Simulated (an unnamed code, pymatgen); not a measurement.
## An unknown phase: cell and symmetry from its lines

The list is the powder pattern of one crystalline phase, taken with neutrons of λ = 2.0775 Å. Its formula is YTi2Pd2.

Simulated with pymatgen: kinematic powder neutron diffraction, constant wavelength, bound coherent scattering lengths of natural elements, Lorentz factor 1/(sin² θ cos θ), nuclear scattering alone; no thermal factor. Listed are lines of intensity 2 or more between 10° and 90°.

| 2θ (°) | d (Å) | I |
| --- | --- | --- |
| 29.235 | 4.1160 | 79.4 |
| 37.231 | 3.2540 | 20.4 |
| 46.030 | 2.6569 | 100.0 |
| 53.673 | 2.3010 | 14.6 |
| 53.677 | 2.3008 | 30.8 |
| 62.289 | 2.0084 | 42.8 |
| 74.863 | 1.7090 | 3.0 |
| 79.351 | 1.6270 | 8.4 |
| 79.354 | 1.6270 | 71.3 |
| 86.708 | 1.5131 | 14.3 |

**Task.** Index the lines, give the cell and say what the absences tell of the space group.

A cell with tetragonal axes accounts for every line: 1/d² = (h² + k²)/a² + l²/c². Least squares over the listed lines gives 1/a² = 0.047220 and 1/c² = 0.011807 Å⁻².

```
2θ (°)  1/d² obs  hkl  1/d² calc
29.235   0.05902  101    0.05903
37.231   0.09444  110    0.09444
46.030   0.14167  112    0.14167
53.673   0.18888  200    0.18888
53.677   0.18891  004    0.18891
62.289   0.24791  211    0.24791
74.863   0.34239  105    0.34239
79.351   0.37776  220    0.37776
79.354   0.37778  204    0.37779
86.708   0.43678  301    0.43678
```

Cell: a = 4.6019 Å, c = 9.2031 Å; volume 194.9 Å³.

All indices obey h+k+l=2n, so the lattice is body-centred (I). The space group sets no further condition on zones or rows. Absences alone leave I4, I-4, I4/m, I422, I4mm, I-4m2, I-42m and I4/mmm; intensities must choose among them. The listed lines don't settle it: they also obey conditions that the true group lacks (for one, 00l: l=4n), since the lines that break them are weak, overlapped or out of range. Groups such as I4_1 and I4_122, each with conditions of its own, can't be excluded from this list.

In the model, 2 formula units of YTi2Pd2 fill the cell, 19.5 Å³ a site, density 6.77 g/cm³.

The structure behind the pattern is YTi2Pd2 in I4/mmm (no. 139):

| site | atom | x | y | z |
| --- | --- | --- | --- | --- |
| 4d | Pd | 0 | 1/2 | 1/4 |
| 2a | Y | 0 | 0 | 0 |
| 4e | Ti | 0 | 0 | 0.3620 |

A made-up structure: cell and coordinates come from a PBEsol relaxation of a made-up starting structure.

Measured cost of the runs behind these results (YTi2Pd2), all on 4 threads of Intel Xeon 6975P-C (Granite Rapids), shared host:

| program | run | level | atoms | k-mesh | cutoff | wall time |
| --- | --- | --- | --- | --- | --- | --- |
| pymatgen | neutron powder pattern | – | – | – | – | 0.86 s |
| unnamed code | cell relaxation | PBEsol | 5 | 9×9×9 | 420 eV | 19 s |

[Logs are printed without paths, hosts, clocks, repeated set-up lines and the standing remarks that a program may print on its own settings, such as how far it seeks lower states.]

[A formula made up here can match a known compound.]
